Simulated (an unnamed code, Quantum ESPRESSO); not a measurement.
**K2Pt (Fm-3m): third-order response**

Aim: Raman and infrared lines of K2Pt (Fm-3m).

Calculated with Quantum ESPRESSO 8.0 development, patched; DFT LDA, scalar-relativistic, plane waves, PseudoDojo norm-conserving pseudopotentials.

### 1. The structure

It takes space group Fm-3m (No. 225, cubic). The conventional cell has a = 7.563 Å, b = 7.563 Å, c = 7.563 Å, α = 90.00°, β = 90.00°, γ = 90.00°. Nearest to K lie 4 Pt at 3.27 Å. Nearest to Pt lie 8 K at 3.27 Å. Farther neighbours are not listed.

### 2. A first look

A cheap run with smearing and empty bands tells whether the crystal has a gap, which decides between fixed occupations and smearing later on.

File probe.in:

```
&CONTROL
  calculation = 'scf'
  prefix      = 'x'
  outdir      = './tmp'
  pseudo_dir  = './pseudo'
  tprnfor     = .true.
  tstress     = .true.
  verbosity   = 'high'
/
&SYSTEM
  ibrav       = 0
  nat         = 3
  ntyp        = 2
  ecutwfc     = 76.0
  occupations = 'smearing'
  smearing    = 'gaussian'
  degauss     = 0.01
/
&ELECTRONS
  conv_thr         = 1.0d-07
  mixing_beta      = 0.7
  electron_maxstep = 100
/
ATOMIC_SPECIES
 K      39.0983  K.upf
 Pt    195.0840  Pt.upf
CELL_PARAMETERS angstrom
    -3.781463140    0.000000000    3.781463140
     0.000000000    3.781463140    3.781463140
    -3.781463140    3.781463140    0.000000000
ATOMIC_POSITIONS crystal
 K      0.250000000   0.250000000   0.250000000
 K      0.750000000   0.750000000   0.750000000
 Pt     0.000000000   0.000000000   0.000000000
K_POINTS automatic
 4 4 4 0 0 0
```

Launch:

```bash
$ OMP_NUM_THREADS=1 mpirun -n 8 pw.x -nk 8 -in probe.in > probe.out
```

Output:

```text
[banners, grids, parts of the stress and lines that vanish by symmetry left out]
Program PWSCF v.8.0dev
     Message from routine setup:
     using ibrav=0 with symmetry is DISCOURAGED, use correct ibrav instead
[...]
kinetic-energy cutoff     =      76.0000  Ry
     charge density cutoff     =     304.0000  Ry
     scf convergence threshold =      1.0E-07
[...]
Exchange-correlation= SLA-PW-NOGX-NOGC
                           (   1   4   0   0   0   0   0)
[...]
48 Sym. Ops., with inversion, found
[...]
(     0          1          0      )
                  (     0          0          1      )
[...]
(  0.0000000  1.0000000  0.0000000 )
                  ( -0.0000000 -0.0000000  1.0000000 )
[...]
(     1          0         -1      )
                  (     0          0         -1      )
[...]
(     0          1         -1      )
                  (     0          1          0      )
[...]
( -1.0000000  0.0000000  0.0000000 )
                  (  0.0000000  1.0000000 -0.0000000 )
[...]
number of k points=     8  Gaussian smearing, width (Ry)=  0.0100
[...]
End of self-consistent calculation
[...]
the Fermi energy is     5.0221 ev
!    total energy              =    -381.02635456 Ry
[...]
convergence has been achieved in   9 iterations
[...]
atom    1 type  1   force =     0.00000000    0.00000000    0.00000000
     atom    2 type  1   force =    -0.00000000    0.00000000   -0.00000000
     atom    3 type  2   force =     0.00000000   -0.00000000    0.00000000
[...]
Total force =     0.000000     Total SCF correction =     0.000000
[...]
total   stress  (Ry/bohr**3)                   (kbar)     P=      -20.07
[...]
XML data file, charge density, pseudopotentials, collected wavefunctions

   JOB DONE.
```

Wall time 4.3 s (8 MPI ranks of Arm Neoverse V2, shared host); 33 s of CPU time.

Numbers from this step:

```yaml
volume_per_atom: 36.05 Å³
pressure: -2.007 GPa
gap_on_the_k_mesh: 1.303 eV
```

A gap of 1.3 eV opens on this mesh, so the crystal is taken as an insulator; the start stands at -2.0 GPa.

### 3. Relaxation

The harmonic expansion starts where the forces on the atoms vanish, and stress shifts the frequencies, so cell and atoms are relaxed with tight thresholds.

File relax.in:

```
&CONTROL
  calculation   = 'vc-relax'
  prefix        = 'x'
  outdir        = './tmp'
  pseudo_dir    = './pseudo'
  tprnfor       = .true.
  tstress       = .true.
  forc_conv_thr = 2.0d-05
  etot_conv_thr = 1.0d-07
  nstep         = 40
/
&SYSTEM
  ibrav       = 0
  nat         = 3
  ntyp        = 2
  ecutwfc     = 76.0
  occupations = 'fixed'
  nbnd        = 20
/
&ELECTRONS
  conv_thr         = 1.0d-11
  mixing_beta      = 0.7
  electron_maxstep = 100
/
&IONS
/
&CELL
  press_conv_thr = 0.2
/
ATOMIC_SPECIES
 K      39.0983  K.upf
 Pt    195.0840  Pt.upf
CELL_PARAMETERS angstrom
    -3.781463140    0.000000000    3.781463140
     0.000000000    3.781463140    3.781463140
    -3.781463140    3.781463140    0.000000000
ATOMIC_POSITIONS crystal
 K      0.250000000   0.250000000   0.250000000
 K      0.750000000   0.750000000   0.750000000
 Pt     0.000000000   0.000000000   0.000000000
K_POINTS automatic
 6 6 6 0 0 0
```

Launch:

```bash
$ OMP_NUM_THREADS=1 mpirun -n 8 pw.x -nk 8 -in relax.in > relax.out
```

Output:

```text
[banners, grids, parts of the stress and lines that vanish by symmetry left out]
[banner, memory and clock lines left out]
Program PWSCF v.8.0dev

[...]
kinetic-energy cutoff     =      76.0000  Ry
     charge density cutoff     =     304.0000  Ry
     scf convergence threshold =      1.0E-11
[...]
energy convergence thresh.=      1.0E-07
     force convergence thresh. =      2.0E-05
     press convergence thresh. =      2.0E-01
     Exchange-correlation= SLA-PW-NOGX-NOGC
                           (   1   4   0   0   0   0   0)
[...]
48 Sym. Ops., with inversion, found
[...]
number of k points=    16
[...]
End of self-consistent calculation
[...]
highest occupied, lowest unoccupied level (ev):     4.3605    5.6663
!    total energy              =    -381.02649255 Ry
[...]
convergence has been achieved in  11 iterations
[...]
atom    1 type  1   force =     0.00000000   -0.00000000    0.00000000
     atom    2 type  1   force =    -0.00000000    0.00000000   -0.00000000
     atom    3 type  2   force =     0.00000000    0.00000000    0.00000000
     Total force =     0.000000     Total SCF correction =     0.000000
[...]
total   stress  (Ry/bohr**3)                   (kbar)     P=      -19.94
[...]
number of bfgs steps    =   0
[...]
CELL_PARAMETERS (angstrom)
[...]
ATOMIC_POSITIONS (crystal)
K                0.2500000000        0.2500000000        0.2500000000
K                0.7500000000        0.7500000000        0.7500000000
Pt               0.0000000000        0.0000000000        0.0000000000
[...]
New effective cutoffs (rho, wfc):  305.90   76.51
[...]
End of self-consistent calculation
[...]
highest occupied, lowest unoccupied level (ev):     4.4314    5.7548
!    total energy              =    -381.02746021 Ry
[...]
convergence has been achieved in   9 iterations
[...]
atom    1 type  1   force =    -0.00000000   -0.00000000   -0.00000000
     atom    2 type  1   force =     0.00000000    0.00000000   -0.00000000
     atom    3 type  2   force =     0.00000000    0.00000000   -0.00000000
     Total force =     0.000000     Total SCF correction =     0.000000
[...]
total   stress  (Ry/bohr**3)                   (kbar)     P=      -18.56
[...]
number of bfgs steps    =   1
[...]
WARNING: bfgs curvature condition failed, Theta= 0.865
[...]
CELL_PARAMETERS (angstrom)
[...]
ATOMIC_POSITIONS (crystal)
K                0.2500000000        0.2500000000        0.2500000000
[...]
New effective cutoffs (rho, wfc):  309.05   77.30
[...]
End of self-consistent calculation
[...]
highest occupied, lowest unoccupied level (ev):     4.5397    5.8902
!    total energy              =    -381.02876640 Ry
[...]
convergence has been achieved in  13 iterations
[...]
atom    1 type  1   force =    -0.00000000    0.00000000   -0.00000000
     atom    2 type  1   force =     0.00000000   -0.00000000    0.00000000
     atom    3 type  2   force =    -0.00000000   -0.00000000    0.00000000
     Total force =     0.000000     Total SCF correction =     0.000000
[...]
total   stress  (Ry/bohr**3)                   (kbar)     P=      -16.37
[...]
number of bfgs steps    =   2
[...]
CELL_PARAMETERS (angstrom)
[...]
ATOMIC_POSITIONS (crystal)
[...]
atom    1 type  1   force =     0.00000000    0.00000000   -0.00000000
     atom    2 type  1   force =     0.00000000    0.00000000    0.00000000
[...]
Total force =     0.000000     Total SCF correction =     0.000000
[...]
total   stress  (Ry/bohr**3)                   (kbar)     P=       -6.74
[...]
number of bfgs steps    =   4
[...]
CELL_PARAMETERS (angstrom)
[...]
ATOMIC_POSITIONS (crystal)
[...]
New effective cutoffs (rho, wfc):  329.43   82.40
[...]
highest occupied, lowest unoccupied level (ev):     5.2599    6.7948
!    total energy              =    -381.03251129 Ry
[...]
convergence has been achieved in  11 iterations
[...]
Total force =     0.000000     Total SCF correction =     0.000000
[...]
total   stress  (Ry/bohr**3)                   (kbar)     P=        0.80
[...]
number of bfgs steps    =   5
[...]
CELL_PARAMETERS (angstrom)
[...]
ATOMIC_POSITIONS (crystal)
[...]
New effective cutoffs (rho, wfc):  328.57   82.18
[...]
highest occupied, lowest unoccupied level (ev):     5.2289    6.7557
!    total energy              =    -381.03251780 Ry
[...]
convergence has been achieved in   9 iterations
[...]
atom    2 type  1   force =     0.00000000    0.00000000   -0.00000000
     atom    3 type  2   force =     0.00000000    0.00000000    0.00000000
     Total force =     0.000000     Total SCF correction =     0.000000
[...]
total   stress  (Ry/bohr**3)                   (kbar)     P=       -0.04
[...]
number of bfgs steps    =   6
[...]
CELL_PARAMETERS (angstrom)
[...]
ATOMIC_POSITIONS (crystal)
[...]
New effective cutoffs (rho, wfc):  328.62   82.19
[...]
End of self-consistent calculation
[...]
highest occupied, lowest unoccupied level (ev):     5.2305    6.7577
!    total energy              =    -381.03251782 Ry
[...]
convergence has been achieved in   7 iterations
[...]
atom    1 type  1   force =     0.00000000   -0.00000000   -0.00000000
     atom    2 type  1   force =    -0.00000000   -0.00000000   -0.00000000
     atom    3 type  2   force =     0.00000000    0.00000000   -0.00000000
     Total force =     0.000000     Total SCF correction =     0.000000
[...]
total   stress  (Ry/bohr**3)                   (kbar)     P=       -0.00
[...]
bfgs converged in   8 scf cycles and   7 bfgs steps
[...]
End of BFGS Geometry Optimization
     Final enthalpy           =    -381.0325178206 Ry
     File ./tmp/x.bfgs deleted, as requested
[...]
CELL_PARAMETERS (angstrom)
[...]
ATOMIC_POSITIONS (crystal)
[...]
K                0.7500000000        0.7500000000        0.7500000000
Pt               0.0000000000        0.0000000000       -0.0000000000
[...]
Final scf calculation at the relaxed structure.
[...]
kinetic-energy cutoff     =      76.0000  Ry
     charge density cutoff     =     304.0000  Ry
     scf convergence threshold =      1.0E-13
[...]
press convergence thresh. =      2.0E-01
     Exchange-correlation= SLA-PW-NOGX-NOGC
                           (   1   4   0   0   0   0   0)
[...]
48 Sym. Ops., with inversion, found
[...]
number of k points=    16
[...]
End of self-consistent calculation
[...]
highest occupied, lowest unoccupied level (ev):     5.2304    6.7577
!    total energy              =    -381.03223977 Ry
[...]
convergence has been achieved in  13 iterations
[...]
atom    1 type  1   force =     0.00000000   -0.00000000   -0.00000000
     atom    2 type  1   force =    -0.00000000    0.00000000    0.00000000
     atom    3 type  2   force =    -0.00000000   -0.00000000   -0.00000000
     Total force =     0.000000     Total SCF correction =     0.000000
[...]
total   stress  (Ry/bohr**3)                   (kbar)     P=       -1.05
[...]
XML data file, charge density, pseudopotentials, collected wavefunctions
```

The job ended after 60 s (8 MPI ranks; 7.9 min of CPU time).

Relaxation path:

```csv
step,energy less that of the first step (eV),largest force (eV/Å),pressure (GPa),volume (Å³)
1,0.0000,0.0000,-1.99,108.15
2,-0.0132,0.0000,-1.86,107.05
3,-0.0309,0.0000,-1.64,105.42
4,-0.0530,0.0000,-1.28,103.01
5,-0.0748,0.0000,-0.67,99.46
6,-0.0819,0.0000,0.08,95.79
7,-0.0820,0.0000,0.00,96.16
8,-0.0820,0.0000,0.00,96.15
9,-0.0782,0.0000,-0.11,96.15
```

```csv
"conventional cell, symmetrised",before,after,change
a (Å),7.563,7.272,-3.8 %
b (Å),7.563,7.272,-3.8 %
c (Å),7.563,7.272,-3.8 %
volume (Å³/atom),36.05,32.05,-11.1 %
```

The relaxed structure:

```
K Pt
1.0
    -3.63607    0.00000    3.63607
     0.00000    3.63607    3.63607
    -3.63607    3.63607    0.00000
K Pt
2 1
Direct
  0.25000 0.25000 0.25000
  0.75000 0.75000 0.75000
  0.00000 0.00000 0.00000
```

The last row of the table of steps is pw.x's closing run on a basis chosen anew for the final cell, so its energy can jump.

Read from the output:

```
volume per atom   : 32.05 Å³
pressure          : -0.1050 GPa
gap on the k-mesh : 1.527 eV
```

The volume changes by -11.1 % from the cell with which this run began.

### 4. Self-consistent run for the response

Perturbation theory inherits every error of the wavefunctions, so the threshold is set near the limit of the arithmetic. With a gap, occupations are fixed, which also allows the response to an electric field.

File scf.in:

```
&CONTROL
  calculation = 'scf'
  prefix      = 'x'
  outdir      = './tmp'
  pseudo_dir  = './pseudo'
  tprnfor     = .true.
  tstress     = .true.
/
&SYSTEM
  ibrav       = 0
  nat         = 3
  ntyp        = 2
  ecutwfc     = 76.0
  occupations = 'fixed'
  nbnd        = 20
/
&ELECTRONS
  conv_thr         = 1.0d-12
  mixing_beta      = 0.7
  electron_maxstep = 100
/
ATOMIC_SPECIES
 K      39.0983  K.upf
 Pt    195.0840  Pt.upf
CELL_PARAMETERS angstrom
    -3.636073905    0.000000000    3.636073905
     0.000000000    3.636073905    3.636073905
    -3.636073905    3.636073905    0.000000000
ATOMIC_POSITIONS crystal
 K      0.250000000   0.250000000   0.250000000
 K      0.750000000   0.750000000   0.750000000
 Pt     0.000000000   0.000000000   0.000000000
K_POINTS automatic
 6 6 6 0 0 0
```

Launch:

```bash
$ OMP_NUM_THREADS=1 mpirun -n 8 pw.x -nk 8 -in scf.in > scf.out
```

Output:

```text
[banners, grids, parts of the stress and lines that vanish by symmetry left out]
[banner, memory and clock lines left out]
Program PWSCF v.8.0dev

[...]
kinetic-energy cutoff     =      76.0000  Ry
     charge density cutoff     =     304.0000  Ry
     scf convergence threshold =      1.0E-12
[...]
Exchange-correlation= SLA-PW-NOGX-NOGC
                           (   1   4   0   0   0   0   0)
[...]
48 Sym. Ops., with inversion, found
[...]
number of k points=    16
[...]
End of self-consistent calculation
[...]
highest occupied, lowest unoccupied level (ev):     5.2304    6.7577
!    total energy              =    -381.03223977 Ry
[...]
convergence has been achieved in  12 iterations
[...]
atom    1 type  1   force =    -0.00000000    0.00000000   -0.00000000
     atom    2 type  1   force =     0.00000000   -0.00000000    0.00000000
     atom    3 type  2   force =     0.00000000    0.00000000    0.00000000
     Total force =     0.000000     Total SCF correction =     0.000000
[...]
total   stress  (Ry/bohr**3)                   (kbar)     P=       -1.05
[...]
XML data file, charge density, pseudopotentials, collected wavefunctions
```

The job ended after 8.6 s (8 MPI ranks).

The cell stands at -0.11 GPa, close enough for phonons.

(Part 1 of 3 ends here.)

[Host names and launcher messages were left out of these logs when they were recorded.]

[Logs are printed without paths, hosts, clocks, repeated set-up lines and the standing remarks that a program may print on its own settings, such as how far it seeks lower states.]

[Hosts, paths, dates, database ids (printed as entryN), source tags and the programs' standing remarks are cut or masked in the printed files.]
